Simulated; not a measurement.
# SnH2 (model cell, started as CdI2 type), mode at Γ of 280.6i cm⁻¹, pattern of space group no. 5: energy from the parent against largest atomic shift, fitted and tested on a withheld row

System: SnH2 (model cell, started as CdI2 type), mode at Γ of 280.6i cm⁻¹, pattern of space group no. 5, 1 Sn and 2 H in the cell. Cell as run: a = 3.597, b = 3.597, c = 3.141 Å, angles 90.0, 90.0, 120.0°, 3 atoms. From the study “SnH2 (model cell, started as CdI2 type): following an unstable mode”.

Method: DFT PBEsol, scalar-relativistic, plane waves, PAW. Settings shared by all rows: cutoff 420 eV, Methfessel-Paxton occupations, smearing width 0.2 eV. Each path keeps the symmetry of its pattern, so a lower phase may lie along a pattern not tried. The volume moved by more than a tenth on the k mesh of the start, so the energy gain is rough. Spin-orbit coupling is left out, which can matter for the heavy elements here. A phonon run warned that its eigensolver left some bands unconverged in a pass. The starting cell was built on a prototype and not taken from a measurement, so the phase need not exist.

Computed values, one withheld:

| largest atomic shift (Å) | energy from the parent (meV/atom) |
| --- | --- |
| 0 | 0.00 |
| 0.04 | -0.15 |
| 0.08 | -0.57 |
| 0.14 | -1.41 |
| 0.22 | ? |
| 0.32 | 2.46 |
| 0.45 | 24.82 |

Q: Choose a law, fit it, and give the withheld energy from the parent (largest atomic shift = 0.22 Å).

**Law.** Measured from the parent, where it is zero, the energy is expanded in even powers of the amplitude, as for a mode whose two signs are alike. In symbols, E = c2 u² + c4 u⁴ + c6 u⁶, with energy from the parent in meV/atom.

**Fit.** Least squares on 5 rows gives c2 = -96.6566, c4 = 1276.66 and c6 = -958.356.

| largest atomic shift (Å) | computed | fit | computed − fit |
| --- | --- | --- | --- |
| 0.04 | -0.15 | -0.151 | 0.001 |
| 0.08 | -0.57 | -0.567 | -0.003 |
| 0.14 | -1.41 | -1.411 | 0.001 |
| 0.32 | 2.46 | 2.460 | 0.000 |
| 0.45 | 24.82 | 24.820 | 0.000 |

The quadratic term is negative, so the parent is unstable along this mode; the fit's minimum lies at u = 0.199 Å, 1.89 meV/atom down.

**Prediction.** At largest atomic shift = 0.22 Å the law predicts -1.796 meV/atom. The computed value is -1.76 meV/atom, 0.036 above the prediction. The row lies between fitted rows, so this is an interpolation. The miss is 21 times the rms residual of the fit, 0.002.

Wall times in the study that this comes from, which may hold more runs than are used here (PBEsol, SnH2, cutoff 420 eV), all on 4 threads of Arm Neoverse V2, shared host:

| run | atoms | k-mesh | q-mesh | runs | wall time |
| --- | --- | --- | --- | --- | --- |
| SCF | 3 | 6×6×4 | – | 1 | 0.46 s |
| cell relaxation | 3 | 6×6×4 | – | 1 | 5.8 s |
| cell relaxation | 3 | 15×15×14 | – | 1 | 11 s |
| cell relaxation | 3 | 15×15×16 | – | 2 | 11 s to 3 min each |
| DFPT phonons | 3 | 15×15×16 | – | 1 | 35 s |
| DFPT phonons | 3 | 15×15×16 | 3×3×4 | 1 | 9.6 min |
| SCF | 9 | 12×9×9 | – | 8 | 4.5 to 11 s each |
| cell relaxation | 9 | 12×9×9 | – | 1 | 6.4 min |
| SCF | 3 | 15×15×16 | – | 15 | 1.8 to 29 s each |
| cell relaxation | 3 | 14×14×14 | – | 1 | 3.6 min |
| DFPT phonons | 3 | 14×14×14 | – | 1 | 69 s |

[Hosts, paths, dates, database ids (printed as entryN), source tags and the programs' standing remarks are cut or masked in the printed files.]
